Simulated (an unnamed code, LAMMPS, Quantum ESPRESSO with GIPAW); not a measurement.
# Melt-quench, DFT and GIPAW on a model silicate glass, part 2 of 3

LAMMPS, the unnamed code and Quantum ESPRESSO with GIPAW; PBE.

So far: A classical quench; Relaxing the model.

### 3. Electric field gradients

Nuclei with spin above ½ feel the field gradient, which sets the width and offset of their lines. It is a ground-state property, so one SCF run gives it.

This step: DFT, PBE, plane waves, PAW, scalar-relativistic, field gradients; PAW set soft_1, on the relaxed atoms.

Contents of input.yaml:

```yaml
crystal:
  lattice:
    - [8.03812705, 0.33453505, -0.24679596]
    - [0.33453505, 8.16876, 0.23401093]
    - [-0.24679596, 0.23401093, 7.52340698]
  atoms:
    - { symbol: Si, position: [0.50498978, 0.5755743, 0.77367633] }
    - { symbol: Si, position: [0.78597586, 0.773869, 0.88221767] }
[... 24 atom lines left out ...]
    - { symbol: O, position: [0.94017754, 0.86937703, 0.32467118] }
    - { symbol: O, position: [0.7591831, 0.50200092, 0.43771942] }
    - { symbol: O, position: [0.58813638, 0.39881071, 0.85300453] }
    - { symbol: O, position: [0.83843562, 0.9515538, 0.79124005] }
    - { symbol: O, position: [0.24571622, 0.97751753, 0.35989145] }
    - { symbol: O, position: [0.44906841, 0.57511636, 0.55497167] }
  symmetry: { detect: false }
kpoints:
  mp_grid: { grid: [2, 2, 2] }
scf:
  occupations: { method: fixed }
hamiltonian:
  xc: pbe
  pseudopotentials: { kind: paw, frozen_core: stored, paw: { folder: soft_1 } }
output:
  forces: true
  stress: true
  efg: { quadrupole_moments_barn: { Ba: 0.236, O: -0.02558 } }
  write_density: true
  write_potential: true
  elf: true
  volumetric_format: npy
```

Launch:

```console
dft run input.yaml --threads 4 --pin off --max-ram 14336MiB --backend cpu --events-out ev --progress --plain --runs-dir out
```

Log:

```text
[... set-up, SCF cycles and energies left out ...]
--- PAW observables at the nuclei: V_zz in 10²¹ V/m², potentials from the cell's mean, atoms counted from 1 ---
  atom   1  Si V_zz =    -3.006436   η = 0.4456   by run symmetry: not_imposed
            electrostatic potential = -1357.235754 V   contact ρ = none
  atom   2  Si V_zz =    -3.496484   η = 0.5777   by run symmetry: not_imposed
            electrostatic potential = -1357.482834 V   contact ρ = none
  atom   3  Si V_zz =    -3.548485   η = 0.3733   by run symmetry: not_imposed
            electrostatic potential = -1357.003727 V   contact ρ = none
  atom   4  Si V_zz =    -2.847810   η = 0.3834   by run symmetry: not_imposed
            electrostatic potential = -1357.159647 V   contact ρ = none
  atom   5  Si V_zz =    -3.949009   η = 0.6335   by run symmetry: not_imposed
            electrostatic potential = -1357.851452 V   contact ρ = none
  atom   6  Si V_zz =    -2.180739   η = 0.7224   by run symmetry: not_imposed
            electrostatic potential = -1357.023945 V   contact ρ = none
  atom   7  Si V_zz =    +1.472303   η = 0.9684   by run symmetry: not_imposed
            electrostatic potential = -1356.302249 V   contact ρ = none
  atom   8  Si V_zz =    -2.828965   η = 0.8867   by run symmetry: not_imposed
            electrostatic potential = -1357.125488 V   contact ρ = none
  atom   9  Ba V_zz =   -14.749172   η = 0.4027   by run symmetry: not_imposed   C_q = -84.1655 MHz
            electrostatic potential = -9622.027811 V   contact ρ = none
  atom  10  Ba V_zz =    -3.956168   η = 0.5484   by run symmetry: not_imposed   C_q = -22.5757 MHz
            electrostatic potential = -9621.313314 V   contact ρ = none
  atom  11  Ba V_zz =   -14.465653   η = 0.7396   by run symmetry: not_imposed   C_q = -82.5476 MHz
            electrostatic potential = -9621.528086 V   contact ρ = none
  atom  12  Ba V_zz =    +8.456647   η = 0.4464   by run symmetry: not_imposed   C_q = +48.2575 MHz
            electrostatic potential = -9622.067224 V   contact ρ = none
  atom  13  O  V_zz =    +8.487409   η = 0.1981   by run symmetry: not_imposed   C_q = -5.2496 MHz
            electrostatic potential = -621.314664 V   contact ρ = none
  atom  14  O  V_zz =    +9.399884   η = 0.3350   by run symmetry: not_imposed   C_q = -5.8140 MHz
            electrostatic potential = -621.340927 V   contact ρ = none
  atom  15  O  V_zz =    +4.936731   η = 0.3510   by run symmetry: not_imposed   C_q = -3.0535 MHz
            electrostatic potential = -622.604442 V   contact ρ = none
  atom  16  O  V_zz =    +5.004662   η = 0.0928   by run symmetry: not_imposed   C_q = -3.0955 MHz
            electrostatic potential = -622.223799 V   contact ρ = none
  atom  17  O  V_zz =    +5.191615   η = 0.1205   by run symmetry: not_imposed   C_q = -3.2111 MHz
            electrostatic potential = -622.987814 V   contact ρ = none
  atom  18  O  V_zz =    +7.890740   η = 0.4517   by run symmetry: not_imposed   C_q = -4.8806 MHz
            electrostatic potential = -621.563418 V   contact ρ = none
  atom  19  O  V_zz =    +4.762080   η = 0.3453   by run symmetry: not_imposed   C_q = -2.9454 MHz
            electrostatic potential = -622.656475 V   contact ρ = none
  atom  20  O  V_zz =    +8.265536   η = 0.4362   by run symmetry: not_imposed   C_q = -5.1124 MHz
            electrostatic potential = -621.507511 V   contact ρ = none
  atom  21  O  V_zz =   +10.080077   η = 0.3271   by run symmetry: not_imposed   C_q = -6.2347 MHz
            electrostatic potential = -620.960527 V   contact ρ = none
  atom  22  O  V_zz =    +9.720418   η = 0.1768   by run symmetry: not_imposed   C_q = -6.0123 MHz
            electrostatic potential = -621.335238 V   contact ρ = none
  atom  23  O  V_zz =    +4.920963   η = 0.4700   by run symmetry: not_imposed   C_q = -3.0437 MHz
            electrostatic potential = -622.813773 V   contact ρ = none
  atom  24  O  V_zz =    +4.579005   η = 0.3529   by run symmetry: not_imposed   C_q = -2.8322 MHz
            electrostatic potential = -622.436977 V   contact ρ = none
  atom  25  O  V_zz =    +9.577343   η = 0.2717   by run symmetry: not_imposed   C_q = -5.9238 MHz
            electrostatic potential = -620.561649 V   contact ρ = none
  atom  26  O  V_zz =    +8.782818   η = 0.4549   by run symmetry: not_imposed   C_q = -5.4324 MHz
            electrostatic potential = -621.170942 V   contact ρ = none
  atom  27  O  V_zz =    +9.144186   η = 0.4590   by run symmetry: not_imposed   C_q = -5.6559 MHz
            electrostatic potential = -620.892434 V   contact ρ = none
  atom  28  O  V_zz =    +4.838052   η = 0.1545   by run symmetry: not_imposed   C_q = -2.9924 MHz
            electrostatic potential = -622.440696 V   contact ρ = none
  atom  29  O  V_zz =    +5.203471   η = 0.2089   by run symmetry: not_imposed   C_q = -3.2185 MHz
            electrostatic potential = -622.477482 V   contact ρ = none
  atom  30  O  V_zz =    +7.676245   η = 0.7513   by run symmetry: not_imposed   C_q = -4.7479 MHz
            electrostatic potential = -620.913054 V   contact ρ = none
  atom  31  O  V_zz =    +9.082440   η = 0.3972   by run symmetry: not_imposed   C_q = -5.6177 MHz
            electrostatic potential = -621.232613 V   contact ρ = none
  atom  32  O  V_zz =    +8.566250   η = 0.5396   by run symmetry: not_imposed   C_q = -5.2984 MHz
            electrostatic potential = -621.159669 V   contact ρ = none
--- Band table (eV; the first three rows and the last of 8) ---
[...]
```

Elapsed: 20 s, on 4 threads of Arm Neoverse V1, shared host; peak memory 1.6 GiB.

The largest coupling is 84.2 MHz, on Ba9 (Ba[7]).

### 4. Ground state in pw.x

The magnetic response is built on the occupied wave functions of its own program, converged tightly since errors pass straight into the currents. One k-point at (¼, ¼, ¼) stands for the zone, which converges faster than Γ at the same cost.

A patched development version of Quantum ESPRESSO. The PAW files were made with ld1.x from the pslibrary 1.0.0 recipes, with GIPAW reconstruction switched on.

Contents of scf.in:

```
&control
  calculation = 'scf'
  prefix = 'x'
  outdir = './tmp/'
  pseudo_dir = './'
/
&system
  ibrav = 0
  nat = 32
  ntyp = 3
  ecutwfc = 50
  ecutrho = 330
  nbnd = 96
  nosym = .true.
/
&electrons
  conv_thr = 1.0d-09
  mixing_beta = 0.7
  electron_maxstep = 100
/
ATOMIC_SPECIES
  Si 28.085 Si.pbe-n-kjpaw_psl.1.0.0-gipaw.UPF
  Ba 137.327 Ba.pbe-spn-kjpaw_psl.1.0.0-gipaw.UPF
  O 15.999 O.pbe-n-kjpaw_psl.1.0.0-gipaw.UPF
CELL_PARAMETERS angstrom
  8.03812705 0.33453505 -0.24679596
  0.33453505 8.16876000 0.23401093
  -0.24679596 0.23401093 7.52340698
ATOMIC_POSITIONS crystal
  Si 0.50498978 0.57557430 0.77367633
  Si 0.78597586 0.77386900 0.88221767
  Si 0.31366664 0.56645322 0.09679744
  Si 0.73959098 0.91066194 0.25688719
  Si 0.20201854 0.10784711 0.52145002
  Si 0.58585475 0.61670299 0.40110374
  Si 0.11737251 0.88567034 0.23101157
  Si 0.01042373 0.04603948 0.83183958
  Ba 0.90148685 0.36882667 0.12638586
  Ba 0.41910140 0.15425836 0.98452638
  Ba 0.06849482 0.50185241 0.62577162
  Ba 0.67578954 0.21620031 0.56588654
  O 0.70885305 0.82475096 0.06945522
  O 0.62262712 0.81349034 0.39262665
  O 0.24075483 0.39041040 0.09639167
  O 0.68503171 0.10479043 0.23442895
  O 0.04955039 0.23858563 0.44297693
  O 0.14365196 -0.01676645 0.69069419
  O 0.93087282 0.62923595 0.89734807
  O 0.61897684 0.73249491 0.76687436
  O 0.19083411 0.70014502 0.19631330
  O 0.49612674 0.56588720 0.21086853
  O 0.36331714 0.18670162 0.60924577
  O 0.96147743 0.24011724 0.81780037
  O 0.09349899 0.99514891 0.03855490
  O 0.33830020 0.63080539 0.88477284
  O 0.94017754 0.86937703 0.32467118
  O 0.75918310 0.50200092 0.43771942
  O 0.58813638 0.39881071 0.85300453
  O 0.83843562 0.95155380 0.79124005
  O 0.24571622 0.97751753 0.35989145
  O 0.44906841 0.57511636 0.55497167
K_POINTS crystal
  1
  0.25 0.25 0.25 1
```

Launch:

```console
mpirun -np 4 pw.x -in scf.in > scf.out
```

Log:

```text
[...]
as large as its charge; the limit is 4.5
     Functions over the limit replaced by smooth ones with the moment of the charge, as mend_augmentation asks: 4
     This moves results (see INPUT_PW). Waves and levels in the save fit builds from 8.0dev_s219 on

     bravais-lattice index     =            0
     lattice parameter (alat)  =      15.2102  a.u.
     unit-cell volume          =    3321.3958 (a.u.)^3
     number of atoms/cell      =           32
     number of atomic types    =            3
     number of electrons       =       192.00
     number of Kohn-Sham states=           96
     kinetic-energy cutoff     =      50.0000  Ry
     charge density cutoff     =     330.0000  Ry
     scf convergence threshold =      1.0E-09
     mixing beta               =       0.7000
     number of iterations used =            8  plain     mixing
     Exchange-correlation= SLA-PW-PBX-PBC
                           (   1   4   3   4   0   0   0)
[...]
Si                4.00    28.08500     Si( 1.00)
     Ba               10.00   137.32700     Ba( 1.00)
     O                 6.00    15.99900     O ( 1.00)

     No symmetry found
[...]
number of k points=     1
[...]
Dense  grid:   336203 G-vectors     FFT dimensions: (  90,  90,  90)

     Smooth grid:   158611 G-vectors     FFT dimensions: (  72,  72,  72)

     Check: negative core charge=   -0.000003

     Initial potential from superposition of free atoms

     starting charge     191.9275, renormalised to     192.0000
     Starting wfcs are  132 randomized atomic wfcs

     Self-consistent Calculation

     iteration #  1     ecut=    50.00 Ry     beta= 0.70
     Davidson diagonalization with overlap
     ethr =  1.00E-02,  avg # of iterations =  2.0

     total energy              =   -2947.64397675 Ry
     estimated scf accuracy    <      11.44836251 Ry

     iteration #  2     ecut=    50.00 Ry     beta= 0.70
     Davidson diagonalization with overlap
     ethr =  5.96E-03,  avg # of iterations =  6.0

     total energy              =   -2953.54663208 Ry
     estimated scf accuracy    <      12.55194207 Ry

     iteration #  3     ecut=    50.00 Ry     beta= 0.70
     Davidson diagonalization with overlap
     ethr =  5.96E-03,  avg # of iterations =  2.0

     total energy              =   -2952.85656928 Ry
     estimated scf accuracy    <       3.19230262 Ry

     iteration #  4     ecut=    50.00 Ry     beta= 0.70
     Davidson diagonalization with overlap
     ethr =  1.66E-03,  avg # of iterations =  6.0

     total energy              =   -2955.69477697 Ry
     estimated scf accuracy    <       2.33383451 Ry

     iteration #  5     ecut=    50.00 Ry     beta= 0.70
     Davidson diagonalization with overlap
     ethr =  1.22E-03,  avg # of iterations =  1.0

     total energy              =   -2954.89995042 Ry
     estimated scf accuracy    <       1.28374593 Ry

     iteration #  6     ecut=    50.00 Ry     beta= 0.70
     Davidson diagonalization with overlap
     ethr =  6.69E-04,  avg # of iterations =  5.0

     total energy              =   -2955.65698842 Ry
     estimated scf accuracy    <       1.18512651 Ry

[...]
total energy              =   -2955.62576642 Ry
[...]
iteration # 28     ecut=    50.00 Ry     beta= 0.70
     Davidson diagonalization with overlap
     ethr =  3.39E-12,  avg # of iterations =  7.0

     total energy              =   -2955.62576642 Ry
     estimated scf accuracy    <       0.00000004 Ry

     iteration # 29     ecut=    50.00 Ry     beta= 0.70
     Davidson diagonalization with overlap
     ethr =  3.39E-12,  avg # of iterations =  5.0

     total energy              =   -2955.62576642 Ry
     estimated scf accuracy    <       0.00000002 Ry

     iteration # 30     ecut=    50.00 Ry     beta= 0.70
     Davidson diagonalization with overlap
     ethr =  3.39E-12,  avg # of iterations =  5.0

     End of self-consistent calculation
     [one-electron energies left out]

!    total energy              =   -2955.62576642 Ry
     total all-electron energy =    -72739.702343 Ry
     estimated scf accuracy    <          4.2E-10 Ry

     The total energy is the sum of the following terms:
     one-electron contribution =    -348.39590759 Ry
     hartree contribution      =     288.39496487 Ry
     xc contribution           =    -283.13056690 Ry
     ewald contribution        =    -636.60965309 Ry
     one-center paw contrib.   =   -1975.88460371 Ry

     convergence has been achieved in  30 iterations
[...]
JOB DONE.
```

### 5. Magnetic response

A weak, long-wave magnetic field induces currents, and the field that they make at each nucleus is its shielding.

Contents of nmr.in:

```
&inputgipaw
  job = 'nmr'
  prefix = 'x'
  tmp_dir = './tmp/'
  restart_mode = 'from_scratch'
  verbosity = 'low'
  q_gipaw = 0.01
  spline_ps = .true.
  conv_threshold = 1.0d-12
  use_nmr_macroscopic_shape = .false.
  pawproj(1) = .true.
  pawproj(2) = .true.
  pawproj(3) = .true.
/
```

Launch:

```console
mpirun -np 4 gipaw.x -in nmr.in > nmr.out
```

Log:

```text
[banner, memory and clock lines left out]
[a note of our patched build left out]

     Parallelizing q-star over 1 images

     IMPORTANT: XC functional enforced from input :
     Exchange-correlation= PBE
                           (   1   4   3   4   0   0   0)
     Any further DFT definition will be discarded
     Please, verify this is what you really want

     In Ba.pbe-spn-kjpaw_psl.1.0.0-gipaw.UPF the largest augmentation function (projectors 4 and 5, L = 2) is 15.9 times
     as large as its charge; the limit is 4.5
     Functions over the limit replaced by smooth ones with the moment of the charge, as in the saved run: 4

     Check: negative core charge=   -0.000003
[...]
projs nearly linearly dependent: l=0  n1,n2= 1, 2  s=  0.99046270
[...]
alpha_pv=     51.0715 eV

     spline_ps is .false., expect some extrapolation errors

     q-space interpolation up to    60.00 Rydberg

     GIPAW job: nmr
     NMR macroscopic correction: no
[...]
Computing the magnetic susceptibility     isolve=0    ethr=  0.1000E-11
     Starting from scratch
     k-point #    1 of     1      pool #  1

     End of magnetic susceptibility calculation

     f-sum rule (1st term):
          -194.0053          0.1248          0.2519
             0.1317       -194.1986          0.1857
             0.2495          0.1724       -194.0826

     f-sum rule (2nd term):
            -2.2272          0.0119         -0.0078
             0.0124         -2.2326          0.0068
            -0.0081          0.0068         -2.2094

     f-sum rule (should be  -196.3859):
          -196.2326          0.1367          0.2441
             0.1442       -196.4312          0.1925
             0.2414          0.1792       -196.2920

[... susceptibilities left out ...]
     Contributions to the NMR chemical shifts: -------------------------------

     Macroscopic shape contribution in ppm:                    0.00
             0.0000          0.0000          0.0000
             0.0000          0.0000          0.0000
             0.0000          0.0000          0.0000

     Core contribution in ppm:

     Atom  1  Si  pos: (  0.504516  0.627630  0.724418)  core sigma:         837.79
     Atom  2  Si  pos: (  0.790040  0.843713  0.823022)  core sigma:         837.79
     Atom  3  Si  pos: (  0.333823  0.590742  0.097329)  core sigma:         837.79
     Atom  4  Si  pos: (  0.768577  0.962435  0.243915)  core sigma:         837.79
     Atom  5  Si  pos: (  0.190243  0.133011  0.484349)  core sigma:         837.79
     Atom  6  Si  pos: (  0.598406  0.661900  0.374884)  core sigma:         837.79
     Atom  7  Si  pos: (  0.146944  0.910457  0.238081)  core sigma:         837.79
     Atom  8  Si  pos: ( -0.013183  0.071343  0.778553)  core sigma:         837.79
     Atom  9  Ba  pos: (  0.911738  0.415463  0.101216)  core sigma:        6129.78
     Atom 10  Ba  pos: (  0.394766  0.202599  0.911887)  core sigma:        6129.78
     Atom 11  Ba  pos: (  0.070074  0.530368  0.597409)  core sigma:        6129.78
     Atom 12  Ba  pos: (  0.666522  0.263961  0.514508)  core sigma:        6129.78
     Atom 13  O   pos: (  0.740056  0.868517  0.067165)  core sigma:         271.07
     Atom 14  O   pos: (  0.643568  0.862901  0.371554)  core sigma:         271.07
     Atom 15  O   pos: (  0.253705  0.409035  0.094067)  core sigma:         271.07
     Atom 16  O   pos: (  0.681285  0.141639  0.201167)  core sigma:         271.07
     Atom 17  O   pos: (  0.045818  0.257078  0.419475)  core sigma:         271.07
[...]
Atom 32  O   pos: (  0.455356  0.618483  0.521692)  core sigma:         271.07

     Bare contribution in ppm:

     Atom  1  Si  pos: (  0.504516  0.627630  0.724418)  bare sigma:         -28.03
[...]
Atom  2  Si  pos: (  0.790040  0.843713  0.823022)  bare sigma:         -27.82
[...]
Atom  8  Si  pos: ( -0.013183  0.071343  0.778553)  Total sigma:         410.54
[...]
Si      8    anisotropy:     83.10    eta:    0.3657
[...]
Atom  9  Ba  pos: (  0.911738  0.415463  0.101216)  Total sigma:        5130.48
[...]
Ba      9    anisotropy:    270.17    eta:    0.3422
[...]
Atom 10  Ba  pos: (  0.394766  0.202599  0.911887)  Total sigma:        5212.56
[...]
Ba     10    anisotropy:    203.62    eta:    0.8968
[...]
Atom 11  Ba  pos: (  0.070074  0.530368  0.597409)  Total sigma:        5305.32
[...]
Ba     11    anisotropy:    237.16    eta:    0.4494
[...]
Atom 12  Ba  pos: (  0.666522  0.263961  0.514508)  Total sigma:        5022.95
[...]
Ba     12    anisotropy:    187.59    eta:    0.6406
[...]
Atom 13  O   pos: (  0.740056  0.868517  0.067165)  Total sigma:         178.07
[...]
O      13    anisotropy:     60.86    eta:    0.3009
[...]
Atom 14  O   pos: (  0.643568  0.862901  0.371554)  Total sigma:         185.34
[...]
O      14    anisotropy:     66.32    eta:    0.5317
[...]
Atom 15  O   pos: (  0.253705  0.409035  0.094067)  Total sigma:          73.17
[...]
O      15    anisotropy:    159.50    eta:    0.3554
[...]
Atom 16  O   pos: (  0.681285  0.141639  0.201167)  Total sigma:          91.15
[...]
O      16    anisotropy:     56.18    eta:    0.1524
[...]
Atom 17  O   pos: (  0.045818  0.257078  0.419475)  Total sigma:          72.36
[...]
O      17    anisotropy:    -90.62    eta:    0.1726
[...]
Atom 18  O   pos: (  0.121585  0.009035  0.640711)  Total sigma:         167.55
[...]
O      18    anisotropy:     47.58    eta:    0.3771
[...]
Atom 19  O   pos: (  0.928269  0.703388  0.828517)  Total sigma:          89.07
[...]
O      19    anisotropy:    -98.36    eta:    0.3676
[...]
Atom 20  O   pos: (  0.625081  0.791428  0.719127)  Total sigma:         183.67
[...]
O      20    anisotropy:     46.84    eta:    0.4419
[...]
Atom 21  O   pos: (  0.213660  0.724213  0.198002)  Total sigma:         192.84
[...]
O      21    anisotropy:     90.68    eta:    0.1454
[...]
Atom 22  O   pos: (  0.512519  0.601067  0.198342)  Total sigma:         190.57
[...]
O      22    anisotropy:     63.50    eta:    0.1605
[...]
Atom 23  O   pos: (  0.351911  0.222296  0.563760)  Total sigma:          90.55
[...]
O      23    anisotropy:    111.98    eta:    0.8791
[...]
Atom 24  O   pos: (  0.945099  0.307432  0.741911)  Total sigma:          69.89
[...]
O      24    anisotropy:     43.58    eta:    0.4590
[...]
Atom 25  O   pos: (  0.133553  1.014979  0.062104)  Total sigma:         178.65
[...]
O      25    anisotropy:     79.02    eta:    0.2423
[...]
Atom 26  O   pos: (  0.336938  0.679986  0.834978)  Total sigma:         181.83
[...]
O      26    anisotropy:    -54.95    eta:    0.9083
[...]
Atom 27  O   pos: (  0.965101  0.930843  0.299923)  Total sigma:         194.08
[...]
O      27    anisotropy:     74.97    eta:    0.2756
[...]
Atom 28  O   pos: (  0.765613  0.553758  0.400460)  Total sigma:          62.37
[...]
O      28    anisotropy:     67.66    eta:    0.3953
[...]
Atom 29  O   pos: (  0.577772  0.453996  0.790878)  Total sigma:          94.43
[...]
O      29    anisotropy:    -81.14    eta:    0.7735
[...]
Atom 30  O   pos: (  0.852605  1.023580  0.741542)  Total sigma:         166.07
[...]
O      30    anisotropy:     53.48    eta:    0.7823
[...]
Atom 31  O   pos: (  0.274982  1.012754  0.357282)  Total sigma:         184.14
[...]
O      31    anisotropy:     57.11    eta:    0.5654
[...]
Atom 32  O   pos: (  0.455356  0.618483  0.521692)  Total sigma:         174.36
[...]
O      32    anisotropy:     54.90    eta:    0.3482
[...]
```

This build of gipaw.x prints that it isn't audited and that its numbers are no references by themselves.

The f-sum rule, a check on cutoff and mesh, is missed by at most 0.15 electrons on its diagonal, or 0.005 an atom. Its off-diagonal terms don't vanish on a single k-point.

(Continued in part 3 of 3.)

[Banner, clock, file and message-heading lines were taken out of the pw.x and gipaw.x logs.]

[Logs are printed without paths, hosts, clocks, repeated set-up lines and the standing remarks that a program may print on its own settings, such as how far it seeks lower states.]

[Hosts, paths, dates, database ids (printed as entryN), source tags and the programs' standing remarks are cut or masked in the printed files.]

[Where a shifted k mesh is named, it is that of the shielding runs; field gradients and relaxations by the unnamed code can have run on the unshifted mesh.]

[This study's Quantum ESPRESSO runs used a patched development version (8.0dev).]
